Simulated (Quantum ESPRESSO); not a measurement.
# Gap and tunnelling decay at a withheld lattice constant: TlBr, caesium chloride type

How the rows were computed: Quantum ESPRESSO 7.5 (pw.x, pwcond.x with ikind = 0), PBE, GBRV ultrasoft, cubic crystals. κ is the slowest decay along [001] at mid-gap among three points across the current.

| a (Å) | gap on the mesh (eV) | κ (1/Å) |
| --- | --- | --- |
| 3.892 | 1.671 | 0.132 |
| 4.016 | 1.933 | 0.162 |
| 4.264 | 2.286 | 0.215 |
| 4.389 | 2.308 | 0.228 |

One more run was made and is withheld. What are gap and κ at a = 4.140 Å?

**Worked estimate.** A line through the rows at 4.016 and 4.264 Å gives a gap of 1.933 + 0.500 × (2.286 − 1.933) = 2.11 eV and κ = 0.188 1/Å. The two-band model κ = 0.5123 √(m* E_g/4) needs m* = 0.207 at 4.016 Å; with that mass and the new gap, κ = 0.169 1/Å.

What the calculation gave: The gap is 2.140 eV and κ = 0.189 1/Å. The line misses the gap by −0.031 eV and κ by −0.3 %; the two-band estimate misses κ by −10.5 %.

**Limits.** The structure type is imposed. Local and semilocal gaps and decay constants are too small; no spin-orbit coupling. For an indirect gap m* is a fitting number alone.

Wall times in the study that this comes from, which may hold more runs than are used here (PBE, TlBr, 2 atoms), all on 2 MPI ranks of Intel Xeon Platinum 8375C at 2.90GHz (Ice Lake), shared host:

| program | run | k-mesh | cutoff | runs | wall time |
| --- | --- | --- | --- | --- | --- |
| Quantum ESPRESSO's pw.x | SCF | 6×6×6 | 40 Ry | 5 | 4.9 to 7.8 s each |
| Quantum ESPRESSO's pwcond.x | complex bands | – | – | 5 | 51 to 74 s each |

Each time is that of one step. Some steps read the files of earlier runs, which need not all be listed here.
